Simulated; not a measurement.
# Current across vacuum gaps: Al(100) / 3.5 Å vacuum / Al(100) and others, part 2 of 2

The current across several gaps between the same faces, first Al(100) / 3.5 Å vacuum / Al(100).

unnamed code; plane-wave DFT, PBEsol, PAW files; density and current solved under bias between two reservoirs (Landauer), atoms on ideal sites.

So far, voltage drop at 0.25 V (V): step 2 (the sweep at 3.5 Å) 0.173; step 3 (another cell, gap 4.5 A, plane to plane) 0.207.

**4. Gap of 5.5 Å, plane to plane**

The gap changes to 5.5 Å.

The cell differs from the one that the last finished run ended in (c 63.028 → 64.028 Å).

File input.yaml:

```yaml
crystal:
  lattice:
    - [2.862347037, 0.0, 0.0]
    - [0.0, 2.862347037, 0.0]
    - [0.0, 0.0, 64.02767]
  atoms:
    - { symbol: Al, position: [0.0, 0.0, 0.1093277328] }
    - { symbol: Al, position: [0.5, 0.5, 0.1409388316] }
    - { symbol: Al, position: [0.0, 0.0, 0.1725499304] }
    - { symbol: Al, position: [0.5, 0.5, 0.2041610291] }
    - { symbol: Al, position: [0.0, 0.0, 0.2357721279] }
    - { symbol: Al, position: [0.5, 0.5, 0.2673832267] }
    - { symbol: Al, position: [0.0, 0.0, 0.2989943254] }
    - { symbol: Al, position: [0.5, 0.5, 0.3306054242] }
    - { symbol: Al, position: [0.0, 0.0, 0.362216523] }
    - { symbol: Al, position: [0.5, 0.5, 0.3938276217] }
    - { symbol: Al, position: [0.0, 0.0, 0.4254387205] }
    - { symbol: Al, position: [0.5, 0.5, 0.4570498192] }
    - { symbol: Al, position: [0.5, 0.5, 0.5429501808] }
    - { symbol: Al, position: [0.0, 0.0, 0.5745612795] }
    - { symbol: Al, position: [0.5, 0.5, 0.6061723783] }
    - { symbol: Al, position: [0.0, 0.0, 0.637783477] }
    - { symbol: Al, position: [0.5, 0.5, 0.6693945758] }
    - { symbol: Al, position: [0.0, 0.0, 0.7010056746] }
    - { symbol: Al, position: [0.5, 0.5, 0.7326167733] }
    - { symbol: Al, position: [0.0, 0.0, 0.7642278721] }
    - { symbol: Al, position: [0.5, 0.5, 0.7958389709] }
    - { symbol: Al, position: [0.0, 0.0, 0.8274500696] }
    - { symbol: Al, position: [0.5, 0.5, 0.8590611684] }
    - { symbol: Al, position: [0.0, 0.0, 0.8906722672] }
kpoints:
  mp_grid: { grid: [7, 7, 1] }
hamiltonian:
  xc: pbesol
scf:
  occupations: { method: fermi_dirac, width: 0.1 }
  max_iter: 80
output:
  current_voltage:
    leads: [[5, 7], [17, 19]]
    bias: [0.25, 0.5, 1.0]
    kmesh: [14, 14]
    de: 0.036
    electrode_ends: [11, 12]
  write_potential: true
  write_density: true
  volumetric_format: npy
```

Launch:

```bash
dft run input.yaml --threads 8 --pin off --max-ram 14336MiB --backend cpu --events-out ev --progress --plain --runs-dir out
```

Numbers of over 12 decimals in the logs are rounded to 6 here.

What it wrote:

```text
[...]
Crystal: 24 atoms, lattice volume = 524.581 Å³
Basis set: ecut = 420 eV, 10273 PW (Γ)
Bands: 60, of which v1, the nominal top of the filled ones, is band 36 counted from 1 (35 counted from 0)
Symmetry: 16 space group operations
[...]
k-points: 10 of 49
[...]
k-point 2: bands = [... 32 lower, 3.8160, 3.8933, 4.1868, 4.1876, 4.7744, 4.7757, 5.4625, 5.4674, ... 20 higher]
  k-point 9: bands = [... 32 lower, 4.1457, 4.1468, 4.3893, 4.3906, 4.8318, 4.8332, 4.8350, 4.8386, ... 20 higher]
--- Current–voltage curve ---
[...]
electrodes : end at 29.26 and 34.76 Å
  density    : 110 bands, filled at a thermal energy of 1.000e-1 eV; current at 300 K
[...]
At 0 V the conductance is 1.2067e-6 S, 1.4728e13 S/m².
[key lines of the parts left out:]
SCF converged after 7 iterations
Free energy (F): -12587.356294 eV
Fermi energy:    4.977104 eV
```

Run time: 2 min. Hardware: 8 threads of Arm Neoverse V2, shared host; peak memory 3 GiB; 13 min of CPU time.

Numbers from this step:

- free energy: -12587.3563 eV
- energy at zero smearing: -12587.2038 eV
- Fermi energy: 4.977 eV
- conductance at 0 V: 1.47e13 S/m²
- conductance at 0 V per cell: 0.01557 G₀
- current at 0.25 V: 3.59e-7 A
- voltage drop at 0.25 V: 0.2377 V
- current at 0.5 V: 7.58e-7 A
- voltage drop at 0.5 V: 0.4812 V
- current at 1 V: 1.36e-6 A
- voltage drop at 1 V: 0.9810 V
- I/V at the lowest positive bias, per cell: 0.01855 G₀

Cell area 8.193 Å². Current through one cell, I against bias:

```csv
bias (V),"current through one cell, I (μA)"
0.000,0
0.250,0.359
0.500,0.758
1.000,1.36
```

I/V at 0.25 V is 0.01855 G0 per cell, against 0.1053 at 4.5 Å.

**5. The sweep at 6.5 Å, gap 6.5 A, plane to plane**

The gap changes to 6.5 Å.

The cell differs from the one that the last finished run ended in (c 64.028 → 65.028 Å).

File input.yaml:

```yaml
crystal:
  lattice:
    - [2.862347037, 0.0, 0.0]
    - [0.0, 2.862347037, 0.0]
    - [0.0, 0.0, 65.02767]
  atoms:
    - { symbol: Al, position: [0.0, 0.0, 0.1076464834] }
    - { symbol: Al, position: [0.5, 0.5, 0.1387714645] }
    - { symbol: Al, position: [0.0, 0.0, 0.1698964456] }
    - { symbol: Al, position: [0.5, 0.5, 0.2010214267] }
    - { symbol: Al, position: [0.0, 0.0, 0.2321464078] }
    - { symbol: Al, position: [0.5, 0.5, 0.2632713889] }
    - { symbol: Al, position: [0.0, 0.0, 0.29439637] }
    - { symbol: Al, position: [0.5, 0.5, 0.3255213511] }
    - { symbol: Al, position: [0.0, 0.0, 0.3566463322] }
    - { symbol: Al, position: [0.5, 0.5, 0.3877713134] }
    - { symbol: Al, position: [0.0, 0.0, 0.4188962945] }
    - { symbol: Al, position: [0.5, 0.5, 0.4500212756] }
    - { symbol: Al, position: [0.5, 0.5, 0.5499787244] }
    - { symbol: Al, position: [0.0, 0.0, 0.5811037055] }
    - { symbol: Al, position: [0.5, 0.5, 0.6122286866] }
    - { symbol: Al, position: [0.0, 0.0, 0.6433536678] }
    - { symbol: Al, position: [0.5, 0.5, 0.6744786489] }
    - { symbol: Al, position: [0.0, 0.0, 0.70560363] }
    - { symbol: Al, position: [0.5, 0.5, 0.7367286111] }
    - { symbol: Al, position: [0.0, 0.0, 0.7678535922] }
    - { symbol: Al, position: [0.5, 0.5, 0.7989785733] }
    - { symbol: Al, position: [0.0, 0.0, 0.8301035544] }
    - { symbol: Al, position: [0.5, 0.5, 0.8612285355] }
    - { symbol: Al, position: [0.0, 0.0, 0.8923535166] }
kpoints:
  mp_grid: { grid: [7, 7, 1] }
hamiltonian:
  xc: pbesol
scf:
  occupations: { method: fermi_dirac, width: 0.1 }
  max_iter: 80
output:
  current_voltage:
    leads: [[5, 7], [17, 19]]
    bias: [0.25, 0.5, 1.0]
    kmesh: [14, 14]
    de: 0.036
    electrode_ends: [11, 12]
  write_potential: true
  write_density: true
  volumetric_format: npy
```

What it wrote:

```text
[...]
Crystal: 24 atoms, lattice volume = 532.774 Å³
Basis set: ecut = 420 eV, 10437 PW (Γ)
Bands: 60, of which v1, the nominal top of the filled ones, is band 36 counted from 1 (35 counted from 0)
Symmetry: 16 space group operations
[...]
k-points: 10 of 49
[...]
k-point 2: bands = [... 32 lower, 3.7012, 3.7243, 4.0481, 4.0482, 4.6358, 4.6361, 5.3252, 5.3266, ... 20 higher]
  k-point 9: bands = [... 32 lower, 4.0071, 4.0072, 4.2507, 4.2509, 4.6948, 4.6951, 4.6952, 4.6966, ... 20 higher]
--- Current–voltage curve ---
[...]
electrodes : end at 29.26 and 35.76 Å
  density    : 110 bands, filled at a thermal energy of 1.000e-1 eV; current at 300 K
[...]
At 0 V the conductance is 1.5308e-7 S, 1.8685e12 S/m².
[key lines of the parts left out:]
SCF converged after 7 iterations
Free energy (F): -12587.345392 eV
Fermi energy:    4.838708 eV
```

The job ended after 2 min (8 threads; peak memory 3 GiB; 13 min of CPU time).

Numbers from this step:

| Quantity | Value |
| --- | --- |
| free energy | -12587.3454 eV |
| energy at zero smearing | -12587.1926 eV |
| Fermi energy | 4.839 eV |
| conductance at 0 V | 1.87e12 S/m² |
| conductance at 0 V per cell | 0.001976 G₀ |
| current at 0.25 V | 4.47e-8 A |
| voltage drop at 0.25 V | 0.2470 V |
| current at 0.5 V | 9.19e-8 A |
| voltage drop at 0.5 V | 0.4947 V |
| current at 1 V | 1.67e-7 A |
| voltage drop at 1 V | 0.9917 V |
| I/V at the lowest positive bias, per cell | 0.002307 G₀ |

Cell area 8.193 Å². Current through one cell, I against bias:

| bias (V) | current through one cell, I (nA) |
| --- | --- |
| 0.000 | 0 |
| 0.250 | 44.7 |
| 0.500 | 91.9 |
| 1.000 | 167 |

I/V at 0.25 V is 0.002307 G0 per cell, against 0.01855 at 5.5 Å.

By hand for the two widest gaps: β = ln(0.0185/0.00231) / (6.5 − 5.5) Å = 2.08 Å⁻¹, and ħ²β²/8m = 0.9525 eV Å² × β² = 4.14 eV.

**6. All levels side by side**

Times are for 8 threads of Arm Neoverse V2, shared host. The series side by side:

```
no.  gap (A, plane to plane)  I/V at the lowest positive bias, per cell (G₀)  current at 0.25 V (A)  current at 0.5 V (A)     time  memory (GiB)
  1                      3.5                                          0.4435                8.59e-6               1.65e-5  1.9 min           3.0
  2                      4.5                                          0.1053                2.04e-6               4.15e-6    2 min           3.0
  3                      5.5                                         0.01855                3.59e-7               7.58e-7    2 min           3.0
  4                      6.5                                        0.002307                4.47e-8               9.19e-8    2 min           3.0
```

The runs together. Table of transmission per spin at 0 V, zone mean by energy, zero at the Fermi level:

```csv
energy (eV),3.5,4.5,5.5,6.5
-0.288,0.465,0.0863,0.0175,0.00144
-0.252,0.459,0.117,0.0424,0.00334
-0.216,0.490,0.0868,0.0197,0.0417
-0.180,0.441,0.0819,0.0210,0.0238
-0.144,0.451,0.0844,0.0516,0.00235
-0.108,0.459,0.0887,0.0171,0.00170
-0.072,0.484,0.0961,0.0140,0.00167
-0.036,0.481,0.0972,0.0136,0.00169
0.000,0.441,0.134,0.0145,0.00182
0.036,0.454,0.124,0.0157,0.00197
0.072,0.458,0.135,0.0184,0.00221
0.108,0.468,0.109,0.0272,0.00285
0.144,0.516,0.107,0.0483,0.00656
0.180,0.497,0.113,0.0469,0.0229
0.216,0.503,0.111,0.0386,0.0448
0.252,0.431,0.119,0.0431,0.00900
0.288,0.435,0.125,0.0469,0.00326
```

**7. What came out**

```json
{
 "I/V at 0.25 V, gap 3.5 Å": "0.4435 G0 per cell",
 "I/V at 0.25 V, gap 4.5 Å": "0.1053 G0 per cell",
 "I/V at 0.25 V, gap 5.5 Å": "0.01855 G0 per cell",
 "I/V at 0.25 V, gap 6.5 Å": "0.002307 G0 per cell",
 "decay constant β over all gaps": "1.75 Å⁻¹",
 "decay constant β between the two widest gaps": "2.08 Å⁻¹",
 "apparent barrier ħ²β²/8m from the widest gaps": "4.14 eV"
}
```

What this shows: Between the two widest gaps the current (at 0.25 V) falls by a factor of 8.0 per ångström (β = 2.1 Å⁻¹), an apparent barrier of 4.1 eV. The gaps are counted from plane to plane of nuclei. Over all gaps β is 1.8 Å⁻¹, lower, since the current saturates towards contact (0.44 G0 per cell at 3.5 Å). An apparent barrier under the work function is expected while the two surface potentials overlap. At 1 V the share of the bias that falls between the cuts in the two leads rises from 72 % at 3.5 Å to 99.2 % at 6.5 Å. On every other k-point the current at 5.5 Å differs by up to 47 % (at 0.25 V), so the mesh isn't converged.

[Logs are printed without paths, hosts, clocks, repeated set-up lines and the standing remarks that a program may print on its own settings, such as how far it seeks lower states.]

[Hosts, paths, dates, database ids (printed as entryN), source tags and the programs' standing remarks are cut or masked in the printed files.]
